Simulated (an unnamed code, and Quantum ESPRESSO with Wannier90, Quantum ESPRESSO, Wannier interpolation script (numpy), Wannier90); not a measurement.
# Do two codes agree on the Hall response of 2H MnSe2 monolayer?

Aim: run one cell of 2H MnSe2 monolayer through two programs and see how far the Hall conductivities agree, and at what cost.

Calculated with the unnamed code, and Quantum ESPRESSO with Wannier90; PBE, plane waves, spinors with spin–orbit coupling; Wannier interpolation.

**1. Set-up**

The cell holds 3 atoms: 1 Mn and 2 Se. Its edges and angles: a = 3.300 Å, b = 3.300 Å, c = 16.350 Å, α = 90.0°, β = 90.0°, γ = 120.0°. own sheet built from covalent radii, 13 A of vacuum; start for a relaxation. Vacuum lies along c.

 

**2. Coarse relaxation**

The built sheet is only a guess, so atoms and in-plane cell are relaxed first, cheaply: no spin–orbit coupling and a coarse mesh. The height of the cell is held.

Input file input.yaml:

```yaml
crystal:
  lattice:
    - [3.29966, 0.0, 0.0]
    - [-1.64983, 2.857589, 0.0]
    - [0.0, 0.0, 16.35]
  atoms:
    - { symbol: Mn, position: [0.0, 0.0, 0.5], spin: 4.0 }
    - { symbol: Se, position: [0.33333333, 0.66666667, 0.60258482] }
    - { symbol: Se, position: [0.33333333, 0.66666667, 0.39741518] }
magnetization:
  spin_polarized: true
kpoints:
  mp_grid: { grid: [6, 6, 1] }
scf:
  occupations: { method: fermi_dirac, width: 0.05 }
  max_iter: 100
hamiltonian:
  xc: pbe
relax:
  adjacent_minimum: "off"
  f_tol: 0.05
  max_steps: 40
  cell: { fix: [c, alpha, beta] }
```

Command:

```
dft run input.yaml --threads 4 --pin off --max-ram 10240MiB --backend cpu --events-out ev --progress --plain --runs-dir out
```

Numbers of over 12 decimals in the logs are rounded to 6 here.

Output:

```text
Engine: dft, aarch64-unknown-linux-gnu
Pseudopotentials: kind: paw
Pseudopotential: Mn, paw, valence charge 15, recommended cutoff 420 eV (normal), Mn.paw
Pseudopotential: Se, paw, valence charge 16, recommended cutoff 420 eV (normal), Se.paw
Functional definition: PBE
  parameter kappa = 0.804
  parameter beta = 0.066725
[...]
cell:  # Å, volume = 160.1115 Å³
    - [3.362692, 0, 0]
    - [-1.681346, 2.912177, 0]
    - [0, 0, 16.35]
  atoms:
    - { symbol: Mn, position: [3.700743442989875e-17, 3.2895496857430804e-17, 0.5] }
    - { symbol: Se, position: [0.333333, 0.666667, 0.592428] }
    - { symbol: Se, position: [0.333333, 0.666667, 0.407572] }
[key lines of the parts left out:]
SCF converged after 11 iterations
Magnetization: 2.2387 μB (24.6193 up, 22.3807 down)
Free energy (F): -14838.018701 eV
Fermi energy:    0.890369 eV
P = ⅓ Tr σ = 0.0207 GPa (0.207 kbar)
```

Elapsed: 8.7 s, on 4 threads of Arm Neoverse V2, shared host; peak memory 0.48 GiB; 32 s of CPU time.

The steps of the relaxation:

```csv
step,energy less that of the first step (eV),largest force component (eV/Å),pressure (GPa),volume (Å³)
1,0.0000,1.0880,-1.32,154.17
2,-0.1919,0.1977,0.00,164.44
3,-0.2000,0.1089,-0.27,161.46
4,-0.2015,0.0372,-0.12,160.87
5,-0.2019,0.0060,0.02,160.11
6*,-0.2022,0.0059,0.02,160.11
```

Relaxation steps marked * repeat the geometry before them on a plane-wave basis chosen anew for their cell, so energy and pressure can jump there.

Forces are held to the 12 operations that the run works with; a distortion that breaks them can't arise in this run.

| cell as run | before | after | change |
| --- | --- | --- | --- |
| a (Å) | 3.300 | 3.363 | +1.9 % |
| b (Å) | 3.300 | 3.363 | +1.9 % |

The atoms that moved most (Å, along periodic axes as changes of fractional coordinates times the final cell, across vacuum about the mean position):

| atom | dx | dy | dz | length |
| --- | --- | --- | --- | --- |
| Se2 | 0.000 | 0.000 | -0.166 | 0.166 |
| Se3 | 0.000 | 0.000 | 0.166 | 0.166 |

Final coordinates:

```xyz
3
Lattice="3.3627 0.0000 0.0000 -1.6813 2.9122 0.0000 0.0000 0.0000 16.3500" Properties=species:S:1:pos:R:3
Mn    0.0000    0.0000    8.1750
Se    0.0000    1.9415    9.6862
Se    0.0000    1.9415    6.6638
```

**3. Relaxation**

A finer mesh and a tighter force limit finish the relaxation; a new start also renews the basis for the changed cell.

input.yaml, the sections that differ from step 2:

```yaml
crystal:
  lattice:
    - [3.3626923323, 0.0, 0.0]
    - [-1.6813461661, 2.9121769849, 0.0]
    - [0.0, 0.0, 16.35]
  atoms:
    - { symbol: Mn, position: [0.0, 0.0, 0.5], spin: 4.0 }
    - { symbol: Se, position: [0.3333333333, 0.6666666667, 0.5924275781] }
    - { symbol: Se, position: [0.3333333333, 0.6666666667, 0.4075724219] }
kpoints:
  mp_grid: { grid: [8, 8, 1] }
relax:
  adjacent_minimum: "off"
  f_tol: 0.01
  max_steps: 60
  cell: { fix: [c, alpha, beta] }
# magnetization, scf, hamiltonian: as in step 2
```

Output:

```text
[...]
Crystal: 3 atoms, lattice volume = 160.112 Å³
Basis set: ecut = 420 eV, 3163 PW (Γ), exchange–correlation on 48×48×240 points (8 copies of the dense FFT grid, shifted against one another)
Bands: 31, of which v1, the nominal top of the filled ones, is band 24 counted from 1 (23 counted from 0)
Symmetry: 12 space group operations
[...]
--- Relaxed structure (3 steps of the walk, 3 accepted, 1 SCFs on fresh bases) ---
[...]
cell:  # Å, volume = 159.1380 Å³
    - [3.352453, -2.8779500216536916e-11, 0]
    - [-1.676227, 2.903310, 0]
    - [0, 0, 16.35]
  atoms:
    - { symbol: Mn, position: [0, -2.878355989888598e-17, 0.5] }
    - { symbol: Se, position: [0.333333, 0.666667, 0.592828] }
    - { symbol: Se, position: [0.333333, 0.666667, 0.407172] }
[key lines of the parts left out:]
SCF converged after 6 iterations
Magnetization: 2.1827 μB (24.5914 up, 22.4086 down)
Free energy (F): -14838.033115 eV
Fermi energy:    0.925829 eV
P = ⅓ Tr σ = -0.0138 GPa (-0.138 kbar)
```

Wall time 7.2 s (4 threads); peak memory 0.49 GiB.

Relaxation path:

```csv
step,energy less that of the first step (eV),largest force component (eV/Å),pressure (GPa),volume (Å³)
1,0.0000,0.0291,-0.05,160.11
2,-0.0006,0.0290,-0.04,158.98
3,-0.0006,0.0050,-0.01,159.14
4*,-0.0006,0.0050,-0.01,159.14
```

Relaxation steps marked * repeat the geometry before them on a plane-wave basis chosen anew for their cell, so energy and pressure can jump there.

Forces are held to the 12 operations that the run works with; a distortion that breaks them can't arise in this run.

| cell as run | before | after | change |
| --- | --- | --- | --- |
| a (Å) | 3.363 | 3.352 | -0.3 % |
| b (Å) | 3.363 | 3.352 | -0.3 % |

Final coordinates:

```xyz
3
Lattice="3.3525 0.0000 0.0000 -1.6762 2.9033 0.0000 0.0000 0.0000 16.3500" Properties=species:S:1:pos:R:3
Mn    0.0000    0.0000    8.1750
Se    0.0000    1.9355    9.6927
Se    0.0000    1.9355    6.6573
```

The relaxations use PAW potentials, the runs below norm-conserving ones.

**4. SCF on spinors, the unnamed code**

Anomalous and spin Hall currents need spin–orbit coupling here, so the states are spinors from the start. The run fixes the density and the energy scale for the windows of the Wannier step. With the coupling on, the direction of the moments lowers the symmetry and decides which components may be finite. A path through the zone is solved too, as a test for the model.

Starting order: parallel moments, majority spin along (0.00, 0.00, 1.00).

Input file input.yaml:

```yaml
crystal:
  lattice:
    - [3.3524532621, 0.0, 0.0]
    - [-1.676226631, 2.90330969, 0.0]
    - [0.0, 0.0, 16.35]
  atoms:
    - { symbol: Mn, position: [0.0, 0.0, 0.5], spin: 4.0, spin_axis: [0.0, 0.0, 1.0] }
    - { symbol: Se, position: [0.3333333333, 0.6666666667, 0.5928281944] }
    - { symbol: Se, position: [0.3333333333, 0.6666666667, 0.4071718056] }
kpoints:
  mp_grid: { grid: [7, 7, 1] }
  band_path:
    path:
      - [0.0, 0.0, 0.0]
      - [0.5, 0.0, 0.0]
      - [0.3333333333, 0.3333333333, 0.0]
      - [0.0, 0.0, 0.0]
    npoints: 15
scf:
  occupations: { method: fermi_dirac, width: 0.05 }
  n_extra_bands: 11
  max_iter: 120
hamiltonian:
  xc: pbe
  pseudopotentials: { kind: nc_fr }
magnetization:
  noncollinear: true
  spin_orbit: true
basis:
  ecutwfc: 1040.0
output:
  write_bands: true
  eigenvalues: true
checkpoint:
  write: ck
```

Output:

```text
Warning: basis.ecutwfc = 1040 eV is below the records' recommended 1306.14654 eV, and the density's cutoff is lower with it unless basis.ecutrho_ratio is high enough to keep the records' density cutoff: compare with a run at a higher cutoff
[...]
Crystal: 3 atoms, lattice volume = 159.138 Å³
Basis set: ecut = 1040 eV, 12139 PW (Γ)
[...]
k-point 0: bands = [... 43 lower, -0.1371, 0.0069, 1.6371, 2.4926, 2.6136, 2.7488, 2.9383, 3.0098, ... 7 higher]
  k-point 1: bands = [... 43 lower, -0.1724, -0.1645, 1.4596, 1.5082, 1.7574, 2.1446, 2.5553, 2.7996, ... 7 higher]
  k-point 2: bands = [... 43 lower, -0.4315, -0.3963, 0.3922, 1.0870, 1.1802, 1.6302, 2.6978, 2.6986, ... 7 higher]
  k-point 11: bands = [... 43 lower, -1.0813, -0.5893, -0.4251, 0.5784, 1.4473, 1.4892, 2.2919, 2.6686, ... 7 higher]
[key lines of the parts left out:]
SCF converged after 17 iterations
Magnetization: |M| = 2.2180 μB,  M = (+0.0000, -0.0000, +2.2180) μB
Free energy (F): -9561.159761 eV
Fermi energy:    1.155037 eV
```

Elapsed: 95 s, on 4 threads; peak memory 2.5 GiB; 6.3 min of CPU time.

Numbers from this step:

```
Fermi energy  : 1.155 eV
magnetization : 2.218 μB
```

The run ends ferromagnetic, in the typed pattern.

The cutoff lies under the one recommended for these potentials, to save time; total energies need not be converged at it.

**5. Topological invariants**

The run restarts from the converged density, follows the filled states over planes of the zone, and reads parities where the symmetry of the state allows it.

input.yaml, the sections that differ from step 4:

```yaml
kpoints:
  mp_grid: { grid: [7, 7, 1] }
checkpoint:
  read: ck
output:
  topological_invariants: true
# crystal, scf, hamiltonian, magnetization, basis: as in step 4
```

Output:

```text
[...]
Crystal: 3 atoms, lattice volume = 159.138 Å³
Basis set: ecut = 1040 eV, 12139 PW (Γ)
Bands: 58, of which v1, the nominal top of the filled ones, is band 47 counted from 1 (46 counted from 0)
Symmetry: 6 space group operations + 6 with time reversal
[...]
k-points: 12 of 49 (time reversal used)
[...]
smallest direct gap kept (no minimum is searched for): 1.32e-4 eV, known to 7.2e-3 eV, at k = (0.2723, 0.8393, 0.0000) in reciprocal vectors
  plane       C
  k3 = 0      –   in a cell that reaches it, or an image of one, bands 47 and 48 are not found separated: smallest gap kept 1.32e-4 eV, known to 7.2e-3 eV, at k = (0.2723, 0.8393, 0.0000) in reciprocal vectors
[key lines of the parts left out:]
Converged-ψ floor refinement (derivative, response, wavefunction or occupation consumer): ⟨swp⟩=9.5  Hψ=2906  notcnv=0
SCF converged after 3 iterations
Magnetization: |M| = 2.2181 μB,  M = (+0.0000, -0.0000, +2.2181) μB
Free energy (F): -9561.159761 eV
Fermi energy:    1.155168 eV
```

The job ended after 1.7 min (4 threads; peak memory 2.3 GiB).

Planes of the zone:

```
normal   place                         result
    b3  centre  bands touch or are unresolved
```

The lowest 47 bands and the next ones touch, or come too close for this mesh to tell, so no index of the whole zone is read.

**6. Overlaps and projections**

The dense sums are done on a tight-binding model made from this coarse mesh. The frozen window covers the Fermi energy, where the model has to be best; the outer window reaches high to give the trial orbitals states to project on.

Trial orbitals: Mn 4s, Mn 3d, Se 4s and Se 4p (28 spinor functions). The windows are counted from the Fermi energy of the run before: outer to 10.8 eV above it, frozen to 3.0 eV.

input.yaml, the sections that differ from step 5:

```yaml
checkpoint:
  read: ck
  post_process_only: true
output:
  wannier:
    kmesh: [5, 5, 1]
    projections:
      - { species: Mn, l: s, shell: 4 }
      - { species: Mn, l: d, shell: 3 }
      - { species: Se, l: s, shell: 4 }
      - { species: Se, l: p, shell: 4 }
    seedname: w
    disentanglement:
      window: [-13.89, 12.01]
      frozen_window: [-13.89, 4.16]
      conv_tol: 1.0e-07
      mix: 0.5
    minimise: true
    conv_tol: 1.0e-05
    max_iter: 1500
    write_tb: true
    ahc: { kmesh: [15, 15, 1], sigma_tolerance_s_per_cm: 10.0 }
# crystal, kpoints, scf, hamiltonian, magnetization, basis: as in step 5
```

Output:

```text
[...]
Crystal: 3 atoms, lattice volume = 159.138 Å³
Basis set: ecut = 1040 eV, 12139 PW (Γ)
Bands: 58, of which v1, the nominal top of the filled ones, is band 47 counted from 1 (46 counted from 0)
Symmetry: 6 space group operations + 6 with time reversal
[...]
k-points: 12 of 49 (time reversal used)
Projection manifold: j_resolved (fully-relativistic pseudo-atomic orbitals)
[...]
WARN: <dir> 488 periodic images of 484 elements of H(R) lie 4.88e-4 to 1.95e-3 Å beyond their element's nearest image, near the 9.77e-4 Å window within which an element is shared among its images; whether they share it moves the interpolated H(k) by 2.1e-1 eV (Frobenius norm, root mean square over the Brillouin zone); at the model's own mesh points H(k) does not change
[key lines of the parts left out:]
Magnetization: |M| = 2.2180 μB,  M = (+0.0000, -0.0000, +2.2180) μB
Free energy (F): -9561.159761 eV
Fermi energy:    1.155037 eV
```

The job ended after 81 s (4 threads; peak memory 1.9 GiB).

Read from the output:

- gauge-invariant spread: 29.97 Å²
- total spread: 43.41 Å²
- line searches of the spread: 48
- subspace iterations: 165

The run warns that some states missed the solver's threshold; the test on the path below shows whether that reached the model.

(Part 1 of 3 ends here.)

[Logs and program files are shortened in this print: banners, set-up blocks, solver, clock and traceback lines can be left out without a mark of their own.]

[Logs are printed without paths, hosts, clocks, repeated set-up lines and the standing remarks that a program may print on its own settings, such as how far it seeks lower states.]

[Hosts, paths, dates, database ids (printed as entryN), source tags and the programs' standing remarks are cut or masked in the printed files.]

[Where a cell is said to come from a database of computed structures, the database is the Materials Project.]

[Lattice constants of own cells that a recipe calls measured were typed without a cited source.]

[This study's Quantum ESPRESSO runs used version 7.5.]
